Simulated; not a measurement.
## Photoemission of the MXene Cr3C2 with F ends

Wanted: the XPS lines and the band structure of the MXene Cr3C2 with F ends.

Program: an electronic-structure code. Level of theory: DFT, LDA, plane-wave PAW, default files, scalar-relativistic. Results are calculated unless marked as measured.

## 1. Starting point

The cell holds 7 atoms: 2 F, 3 Cr and 2 C. Its edges and angles: a = 2.850 Å, b = 2.850 Å, c = 22.300 Å, α = 90.0°, β = 90.0°, γ = 120.0°. It derives from Cr3C2. How the cell was made: MXene sheet; termination: F; lattice typed at the start. Regions: L1, 1 atom (1 F); L2, 1 atom (1 Cr); L3, 1 atom (1 C); in, 2 atoms (1 Cr and 1 C); rest, 2 atoms (1 Cr and 1 F). Vacuum lies along c.

## 2. Relaxing the atoms

Levels and vacuum steps follow bond lengths, so the atoms are relaxed first.

input.yaml reads:

```yaml
crystal:
  lattice:
    - [2.85, 0.0, 0.0]
    - [-1.425, 2.4681724008, 0.0]
    - [0.0, 0.0, 22.3]
  atoms:
    - { symbol: F, position: [0.666666667, 0.333333333, 0.66367713] }
    - { symbol: Cr, position: [0.333333333, 0.666666667, 0.607623318], spin: 3.0 }
    - { symbol: C, position: [0.0, 0.0, 0.553811659] }
    - { symbol: Cr, position: [0.666666667, 0.333333333, 0.5], spin: 3.0 }
    - { symbol: C, position: [0.333333333, 0.666666667, 0.446188341] }
    - { symbol: Cr, position: [0.0, 0.0, 0.392376682], spin: 3.0 }
    - { symbol: F, position: [0.666666667, 0.333333333, 0.33632287] }
magnetization:
  spin_polarized: true
kpoints:
  mp_grid: { grid: [12, 12, 1] }
scf:
  occupations: { method: fermi_dirac, width: 0.05 }
  n_extra_bands: 8
hamiltonian:
  xc: lda
  pseudopotentials: { kind: paw }
output:
  forces: true
  write_potential: true
  volumetric_format: []
relax:
  f_tol: 0.03
  max_steps: 45
  cell: { fix: [c, alpha, beta] }
```

Command:

```sh
> dft run input.yaml --threads 8 --pin off --max-ram 12288MiB --backend cpu --events-out ev --progress --plain --runs-dir out
```

Numbers of over 12 decimals in the logs are rounded to 6 here.

The log of the run:

```text
Warning: the band count 40 (scf.n_extra_bands) hosts the net moment |M| = 9.0000 μB (N_el = 64) but caps the reachable moment at 2·n_bands − N_el = 16.0000 μB, below the 44 bands that the automatic rule leaves for it — a moment growing past the seed, or the majority channel's smearing tail, pins there with fewer empty majority states than that count leaves; raise or omit scf.n_extra_bands unless the cap is intended
scf.n_extra_bands = 8 over 32 filled bands (N_el = 64.0): the run solves 40 bands
Engine: dft, aarch64-unknown-linux-gnu
Pseudopotentials: kind: paw
Pseudopotential: F, paw, valence charge 7, recommended cutoff 420 eV (normal), F.paw
Pseudopotential: Cr, paw, valence charge 14, recommended cutoff 420 eV (normal), Cr.paw
Pseudopotential: C, paw, valence charge 4, recommended cutoff 420 eV (normal), C.paw
Functional definition: SPW92
  exchange = slater_x
  correlation = pw_c
Crystal: 7 atoms, lattice volume = 156.865 Å³
Basis set: ecut = 420 eV, 3099 PW (Γ)
Bands: 40, of which v1, the nominal top of the filled ones, is band 32 counted from 1 (31 counted from 0)
Symmetry: 12 space group operations
Space group: P-3m1 (ITA 164), of the structure as read, at distance tolerance 5.4e-5 Å
Magnetic group: BNS 164.85 (UNI 1315), of the structure as read, at distance tolerance 5.4e-5 Å
k-points: 19 of 144
Non-local potential: F, projectors of the file, l = 0: 2, l = 1: 2, l = 2: 1
Non-local potential: Cr, projectors of the file, l = 0: 3, l = 1: 2, l = 2: 3, l = 3: 1
Non-local potential: C, projectors of the file, l = 0: 2, l = 1: 2, l = 2: 1
PAW form: soft (Blöchl's): semilocal exchange-correlation on the pseudo side does not see the compensation charge
PAW frozen core: F, regenerated for the run's functional, and the local potential with it (the file was generated under x = pbe(κ = 0.804, μ = 0.219515), c = pbe(β = 0.066725))
PAW frozen core: Cr, regenerated for the run's functional, and the local potential with it (the file was generated under x = pbe(κ = 0.804, μ = 0.219515), c = pbe(β = 0.066725))
PAW frozen core: C, regenerated for the run's functional, and the local potential with it (the file was generated under x = pbe(κ = 0.804, μ = 0.219515), c = pbe(β = 0.066725))
PAW one-centre angular grid: F, 110 points (default); XC on 64 Gauss nodes
PAW one-centre angular grid: Cr, 590 points (default); XC on 64 Gauss nodes
PAW one-centre angular grid: C, 110 points (default); XC on 64 Gauss nodes
Initial density: superposition of atomic densities (neutral atoms: chi_scale 0, normalization atom)
Starting moments: Σ|m| = 9 μB on 3 of 7 sites
Initial wavefunctions: pseudopotential atomic-orbital guess
Functional: x = slater, c = lda
SCF iter   1: F=—  HF=-12053.225063 eV  |F-HF|=—  |Δ(HF+E_count)|=         —  Δρ=1.09e-1 (↑1.09e-1 ↓7.13e-2)  dr2=6.15e1  dr2_m=1.36e0  M=6.255 μB ∫|m|=6.415 μB  β_m=0.30  ethr=3.10e-3  ⟨swp⟩=9.2  Hψ=7812  notcnv=0
Mixer restart at iter 1: flushing history
preconditioner: auto → LDOS  [metal: Δε(μ)=0.013 eV  Ē_g=10.433 eV  σ=0.050 eV  W_gap=0.06  n_scr=16 (ndim 8)  ℏωp=18.8 eV  f_vac=0.571  D(μ)=6.12/eV (n_scr^D=48)]
spin=Collinear: LDOS preconditioning applied to the charge; magnetization (m = ρ↑ − ρ↓) channel mixes plain (no charge-response kernel on spin).
SCF iter   2: F=—  HF=-12044.765497 eV  |F-HF|=—  |Δ(HF+E_count)|=    8.46e0  Δρ=5.39e-2 (↑5.39e-2 ↓4.27e-2)  dr2=1.72e1  dr2_m=3.70e-1  M=6.372 μB ∫|m|=6.701 μB  β_m=0.46  ethr=3.10e-3  ⟨swp⟩=3.2  Hψ=3755  notcnv=0  defer=30
SCF iter   3: F=—  HF=-12042.047435 eV  |F-HF|=—  |Δ(HF+E_count)|=    2.72e0  Δρ=1.25e-2 (↑1.25e-2 ↓9.96e-3)  dr2=4.79e-1  dr2_m=1.14e-1  M=6.292 μB ∫|m|=6.810 μB  β_m=0.65  ethr=3.10e-3  ⟨swp⟩=4.0  Hψ=4300  notcnv=0  defer=32
SCF iter   4: F=—  HF=-12042.114479 eV  |F-HF|=—  |Δ(HF+E_count)|=   6.70e-2  Δρ=9.96e-3 (↑9.96e-3 ↓5.89e-3)  dr2=2.35e-1  dr2_m=4.52e-2  M=6.060 μB ∫|m|=6.584 μB  β_m=0.82  ethr=7.49e-4  ⟨swp⟩=3.3  Hψ=3289  notcnv=0  defer=30
SCF iter   5: F=—  HF=-12042.261657 eV  |F-HF|=—  |Δ(HF+E_count)|=         —  Δρ=1.50e-2 (↑1.50e-2 ↓1.13e-2)  dr2=1.68e-1  dr2_m=2.07e-1  M=5.951 μB ∫|m|=6.516 μB  β_m=0.82  ethr=3.66e-4  ⟨swp⟩=3.4  Hψ=3417  notcnv=0  defer=30
SCF iter   6: F=—  HF=-12042.204807 eV  |F-HF|=—  |Δ(HF+E_count)|=         —  Δρ=7.19e-3 (↑7.19e-3 ↓5.26e-3)  dr2=2.11e-1  dr2_m=5.69e-3  M=5.895 μB ∫|m|=6.447 μB  β_m=0.82  ethr=2.63e-4  ⟨swp⟩=2.7  Hψ=2780  notcnv=0  defer=29
SCF iter   7: F=—  HF=-12042.194292 eV  |F-HF|=—  |Δ(HF+E_count)|=   1.05e-2  Δρ=4.95e-3 (↑4.95e-3 ↓3.01e-3)  dr2=2.76e-2  dr2_m=1.53e-2  M=5.738 μB ∫|m|=6.236 μB  β_m=0.68  ethr=2.63e-4  ⟨swp⟩=3.1  Hψ=3303  notcnv=0  defer=29
SCF iter   8: F=—  HF=-12042.182684 eV  |F-HF|=—  |Δ(HF+E_count)|=   1.16e-2  Δρ=1.73e-3 (↑1.73e-3 ↓1.73e-3)  dr2=3.46e-3  dr2_m=3.59e-3  M=5.783 μB ∫|m|=6.280 μB  β_m=0.84  ethr=4.31e-5  ⟨swp⟩=3.3  Hψ=3861  notcnv=0  defer=28
SCF iter   9: F=—  HF=-12042.183347 eV  |F-HF|=—  |Δ(HF+E_count)|=   6.63e-4  Δρ=1.06e-3 (↑1.04e-3 ↓1.06e-3)  dr2=4.32e-3  dr2_m=6.45e-4  M=5.779 μB ∫|m|=6.270 μB  β_m=0.72  ethr=5.41e-6  ⟨swp⟩=2.4  Hψ=3056  notcnv=0  defer=28
SCF iter  10: F=—  HF=-12042.184161 eV  |F-HF|=—  |Δ(HF+E_count)|=   8.14e-4  Δρ=3.07e-4 (↑2.68e-4 ↓3.07e-4)  dr2=2.87e-4  dr2_m=7.21e-5  M=5.768 μB ∫|m|=6.249 μB  β_m=0.82  ethr=5.41e-6  ⟨swp⟩=2.3  Hψ=2303  notcnv=0  defer=28
SCF iter  11: F=—  HF=-12042.184219 eV  |F-HF|=—  |Δ(HF+E_count)|=   5.83e-5  Δρ=1.58e-4 (↑1.38e-4 ↓1.58e-4)  dr2=7.08e-5  dr2_m=1.88e-5  M=5.767 μB ∫|m|=6.245 μB  β_m=0.91  ethr=4.49e-7  ⟨swp⟩=2.6  Hψ=2519  notcnv=0  defer=28
SCF iter  12: F=—  HF=-12042.184237 eV  |F-HF|=—  |Δ(HF+E_count)|=   1.85e-5  Δρ=6.34e-5 (↑6.34e-5 ↓3.55e-5)  dr2=5.29e-6  dr2_m=2.59e-6  M=5.765 μB ∫|m|=6.241 μB  β_m=0.90  ethr=1.11e-7  ⟨swp⟩=2.3  Hψ=2679  notcnv=0  defer=28
SCF iter  13: F=—  HF=-12042.184237 eV  |F-HF|=—  |Δ(HF+E_count)|=   4.56e-7  Δρ=1.29e-5 (↑1.29e-5 ↓6.04e-6)  dr2=2.23e-7  dr2_m=8.13e-8  M=5.765 μB ∫|m|=6.241 μB  β_m=0.86  ethr=8.27e-9  ⟨swp⟩=3.1  Hψ=2902  notcnv=0  defer=28
SCF iter  14: F=—  HF=-12042.184237 eV  |F-HF|=—  |Δ(HF+E_count)|=   6.31e-8  Δρ=3.58e-6 (↑3.58e-6 ↓2.02e-6)  dr2=4.90e-8  dr2_m=2.56e-9  M=5.766 μB ∫|m|=6.241 μB  β_m=0.81  ethr=3.48e-10  ⟨swp⟩=2.6  Hψ=2936  notcnv=0  defer=28
iter 15 did not close the SCF: its close was put off for the exchange–correlation potential of the local minority spin (scf_convergence_deferred on its scf_iter line)
[...]
relax step   7: F+E_penalty+E_count = -12042.89545184 eV  Δ(F+E_penalty+E_count) = -2.443e-2 eV  max|allowed force component| = 7.672e-3 eV/Å  Δτ_max = 0.0000 Å  P = +0.190 GPa  Ω = 165.036 Å³  fix = [c, alpha, beta]  reactions: c -0.008 GPa  stress off target by 2.88e-1 GPa on what of the cell is left free  SCF on the basis re-selected at this cell (its energy is not comparable with the rows above)  (10 SCF iters)
[...]
relax step   8: F+E_penalty+E_count = -12042.89488580 eV  Δ(F+E_penalty+E_count) = +5.660e-4 eV  max|allowed force component| = 2.901e-3 eV/Å  Δτ_max = 0.0053 Å  P = +0.008 GPa  Ω = 165.556 Å³  energy of the carried Pulay correction = -1.059e-3 eV  fix = [c, alpha, beta]  reactions: c -0.002 GPa  (8 SCF iters, dr2 threshold 2.08e-7 eV, accepted)
iter 1 solved again at ethr=9.56e-8 eV; its pass at ethr=3.10e-3 eV (dr2=6.12e-5 eV) is discarded
SCF iter   1: F=—  HF=-12042.895333 eV  |F-HF|=—  |Δ(HF+E_count)|=         —  Δρ=4.89e-5 (↑4.89e-5 ↓3.24e-5)  dr2=4.03e-7  dr2_m=1.71e-7  M=4.725 μB ∫|m|=5.115 μB  β_m=0.65  ethr=9.56e-8  ⟨swp⟩=4.9  Hψ=13720  notcnv=0
preconditioner: auto → LDOS  [metal: Δε(μ)=0.028 eV  Ē_g=8.786 eV  σ=0.050 eV  W_gap=0.14  n_scr=12 (ndim 8)  ℏωp=18.3 eV  f_vac=0.612  D(μ)=2.81/eV (n_scr^D=12)]
spin=Collinear: LDOS preconditioning applied to the charge; magnetization (m = ρ↑ − ρ↓) channel mixes plain (no charge-response kernel on spin).
SCF iter   2: F=—  HF=-12042.895847 eV  |F-HF|=—  |Δ(HF+E_count)|=   5.13e-4  Δρ=1.71e-5 (↑1.71e-5 ↓1.13e-5)  dr2=7.52e-8  dr2_m=2.11e-8  M=4.725 μB ∫|m|=5.115 μB  β_m=0.57  ethr=6.29e-10  ⟨swp⟩=3.2  Hψ=3317  notcnv=0
SCF iter   3: F=—  HF=-12042.895985 eV  |F-HF|=—  |Δ(HF+E_count)|=   1.39e-4  Δρ=4.47e-6 (↑4.47e-6 ↓2.96e-6)  dr2=5.57e-9  dr2_m=1.90e-9  M=4.725 μB ∫|m|=5.115 μB  β_m=0.57  ethr=1.17e-10  ⟨swp⟩=3.2  Hψ=2797  notcnv=0
SCF iter   4: F=—  HF=-12042.896011 eV  |F-HF|=—  |Δ(HF+E_count)|=   2.62e-5  Δρ=4.71e-7 (↑4.71e-7 ↓3.93e-7)  dr2=2.35e-10  dr2_m=8.88e-11  M=4.725 μB ∫|m|=5.115 μB  β_m=0.67  ethr=8.70e-12  ⟨swp⟩=3.3  Hψ=2964  notcnv=0
SCF iter   5: F=—  HF=-12042.896012 eV  |F-HF|=—  |Δ(HF+E_count)|=   7.14e-7  Δρ=1.51e-7 (↑8.04e-8 ↓1.51e-7)  dr2=2.46e-11  dr2_m=1.24e-11  M=4.725 μB ∫|m|=5.115 μB  β_m=0.76  ethr=1.00e-12  ⟨swp⟩=2.4  Hψ=2501  notcnv=0
SCF iter   6: F=-12042.896012 eV  HF=-12042.896012 eV  |F-HF|=2.18e-11  |Δ(HF+E_count)|=   2.99e-9  Δρ=1.24e-7 (↑1.24e-7 ↓4.89e-8)  dr2=5.48e-11  dr2_m=3.73e-12  M=4.725 μB ∫|m|=5.115 μB  ethr=1.00e-12  ⟨swp⟩=7.7  Hψ=8372  notcnv=0
SCF 9 converged in 6 iterations: F = -12042.896012 eV  dr2 = 5.48e-11
relax step   9: F+E_penalty+E_count = -12042.89601205 eV  Δ(F+E_penalty+E_count) = -1.126e-3 eV  max|allowed force component| = 3.140e-3 eV/Å  Δτ_max = 0.0000 Å  P = +0.012 GPa  Ω = 165.556 Å³  fix = [c, alpha, beta]  reactions: c -0.003 GPa  stress off target by 1.94e-2 GPa on what of the cell is left free  SCF on the basis re-selected at this cell (its energy is not comparable with the rows above)  (6 SCF iters)
basis re-selected at this cell: Δ(F+E_penalty+E_count) = -1.126e-3 eV, ΔP = +0.004 GPa vs the last step (what re-selecting the basis moved, of the pressure what is left beyond the Pulay correction that the steps carried, after the strain that the cell walked since its last selection, with what the two solves' SCF thresholds leave and, on support functions, any second-order correction that the steps lacked; it is no m [...]
WARN: The output density's exchange-correlation potential varies sharply where the density is thin. Do not read a vacuum level from v_tot or v_xc, or from such a field of the output density. On a cell that repeats whose density bears no net charge and no dipole along the vacuum's axis use v_es (v_loc + v_h of the components); under efield.dipole_correction with no amplitude use v_es + v_field, which holds any externa [...]
an SCF from ferrimagnetic starting moments (0.00, 3.00, 0.00, -3.00, 0.00, 3.00, 0.00 Bohr magnetons, atom by atom) was not made, so that it is not known whether that order lies lower: the deck asks for what bars it, or types moments that do (magnetization.spin_polarized, in the input reference, names some of the keys), or the run goes by scf.lower_state_search: light, the default, which as a rule tries one only behi [...]
SCF converged after 6 iterations
Magnetization: 4.7250 μB (34.3625 up, 29.6375 down)
Absolute magnetization: 5.1330 μB (∫|ρ↑−ρ↓|, with the PAW one-centre terms)
Spin contamination: 0.1493 ħ² per cell (⟨S²⟩ above its minimum at these occupations)
Per-site moments (μB) at R_I (Å): [(0.070676, 0.862033), (1.790831, 0.794745), (-0.073017, 0.794745), (0.348595, 0.843778), (-0.073017, 0.794745), (1.790831, 0.794745), (0.070676, 0.862033)]
Free energy (F): -12042.896012 eV
Harris-Foulkes:  -12042.896012 eV  (|F-HF|=2.18e-11)
Internal energy: -12042.871104 eV  (E = F + TS)
E sigma→0 (E₀):  -12042.883558 eV
Entropy (-TS):   -0.024908 eV (-3.558 meV/atom)
Fermi energy:    1.593107 eV
--- Per-component energies (eV) ---
  E_band       = -1383.586273
  E_kinetic    = 1625.405986
  E_local      = -87641.842045  (includes V_loc(G=0)·N_el)
  E_nonlocal   = 462.092186
  E_hartree    = 42949.218334
  E_xc         = -669.597540
  E_vxc        = -857.098933  (∫ρ·V_xc dr)
  E_paw        = -3982.803310  (= ΣΔE_a)
  E_vpaw       = -870.585072  (= ΣTr[D̂ρ^β])
  E_aug_tail   = 0.004771  (compensation charges beyond the density's cutoff)
  E_ewald      = 35213.202972
  E_core_change = 1.447543  (= ΣΔE_core)
  E_smearing   = -0.024908  (= −TS)
  E_closure    = 0.000000  (closes the sum)
  Σ components = -12042.896012   (vs F -12042.896012, Δ=0.00e0)
--- Forces (eV/Å), atoms counted from 1 ---
  atom   1  F     -0.00000000     0.00000000    -0.00251622
  atom   2  Cr     0.00000000    -0.00000000     0.00284932
  atom   3  C      0.00000000     0.00000000     0.00313995
  atom   4  Cr    -0.00000000    -0.00000000     0.00000000
  atom   5  C      0.00000000    -0.00000000    -0.00313995
  atom   6  Cr    -0.00000000     0.00000000    -0.00284932
  atom   7  F      0.00000000    -0.00000000     0.00251622
  max |Σ_I F_I| component: 4.63e-18 eV/Å
--- Stress (GPa, compression-positive) ---
        0.019362       0.000000      -0.000000
        0.000000       0.019362       0.000000
       -0.000000       0.000000      -0.003259
  P = ⅓ Tr σ = 0.0118 GPa (0.118 kbar)
--- Band table (eV; the first three rows and the last of 38) ---
  k-point 0 ↑: bands = [... 28 lower, -0.6145, -0.6145, 0.2123, 0.4467, 0.4467, 1.0745, 1.0745, 1.7158, ... 4 higher]
  k-point 1 ↑: bands = [... 28 lower, -0.6196, -0.4123, 0.2775, 0.5311, 0.5402, 1.0438, 1.1083, 1.7120, ... 4 higher]
  k-point 2 ↑: bands = [... 28 lower, -0.8999, -0.0600, 0.5085, 0.6742, 0.7464, 1.0317, 1.2121, 1.7885, ... 4 higher]
  k-point 18 ↓: bands = [... 28 lower, 1.4301, 1.7292, 1.7292, 2.8408, 2.8625, 2.8625, 3.2209, 3.6954, ... 4 higher]
--- Relaxed structure (7 steps of the walk, 7 accepted, 2 SCFs on fresh bases) ---
  F+E_penalty+E_count = -12042.89601205 eV   max|allowed force component| = 3.140e-3 eV/Å   (the final SCF, on the basis selected at the relaxed cell)
  cell:  # Å, volume = 165.5564 Å³
    - [2.927894, 0.0, 0]
    - [-1.463947, 2.535630, 0]
    - [0, 0, 22.3]
  atoms:
    - { symbol: F, position: [0.666667, 0.333333, 0.648200] }
    - { symbol: Cr, position: [0.333333, 0.666667, 0.593102] }
    - { symbol: C, position: [1.2084060123489922e-17, -2.907726968487035e-17, 0.551650] }
    - { symbol: Cr, position: [0.666667, 0.333333, 0.5] }
    - { symbol: C, position: [0.333333, 0.666667, 0.448350] }
    - { symbol: Cr, position: [1.2084060123489907e-17, -2.907726968487034e-17, 0.406898] }
    - { symbol: F, position: [0.666667, 0.333333, 0.351800] }
```

Run time: 52 s. Hardware: 8 threads of Arm Neoverse N1, shared host; peak memory 0.8 GiB; 6.4 min of CPU time.

Step by step:

```tsv
step	energy less that of the first step (eV)	largest force component (eV/Å)	pressure (GPa)	volume (Å³)
1	0.0000	1.9559	-3.84	156.86
2	-0.4237	1.5381	-2.08	161.47
3	-0.6687	0.3563	1.71	163.84
4	-0.6795	0.2027	-0.83	166.11
5	-0.6871	0.0418	-0.01	164.79
6	-0.6868	0.0090	-0.06	165.04
7*	-0.7112	0.0077	0.19	165.04
8	-0.7106	0.0029	0.01	165.56
9*	-0.7118	0.0031	0.01	165.56
```

Relaxation steps marked * repeat the geometry before them on a plane-wave basis chosen anew for their cell, so energy and pressure can jump there.

Forces are held to the 12 operations that the run works with; a distortion that breaks them can't arise in this run.

```tsv
cell as run	before	after	change
a (Å)	2.850	2.928	+2.7 %
b (Å)	2.850	2.928	+2.7 %
```

The atoms that moved most (Å, along periodic axes as changes of fractional coordinates times the final cell, across vacuum about the mean position):

```tsv
atom	dx	dy	dz	length
F1	0.000	0.000	-0.345	0.345
F7	0.000	0.000	0.345	0.345
Cr6	0.000	0.000	0.324	0.324
Cr2	0.000	0.000	-0.324	0.324
C3	0.000	0.000	-0.048	0.048
C5	0.000	0.000	0.048	0.048
```

This step gave:

```yaml
free_energy: -12042.8960 eV
energy_at_zero_smearing: -12042.8836 eV
smearing_term_ts: 0.02491 eV
fermi_energy: 1.593 eV
magnetization: 4.725 μB
absolute_magnetization: 5.133 μB
site_moments: 0.07068, 1.791, -0.07302, 0.3486, -0.07302, 1.791, 0.07068 μB
symmetry_operations: 12
pressure: 0.01182 GPa
work_function_upper_face: 6.279 eV
work_function_lower_face: 6.279 eV
```

The relaxation ends with a largest force component of 0.0031 eV/Å.

(Part 1 of 3 ends here.)

[Logs are printed without paths, hosts, clocks, repeated set-up lines and the standing remarks that a program may print on its own settings, such as how far it seeks lower states.]

[Hosts, paths, dates, database ids (printed as entryN), source tags and the programs' standing remarks are cut or masked in the printed files.]

[Maps of the electrostatic potential energy from the program leave out the sawtooth potential of an applied field or a dipole correction, so their vacuum need not be flat; work functions include it.]
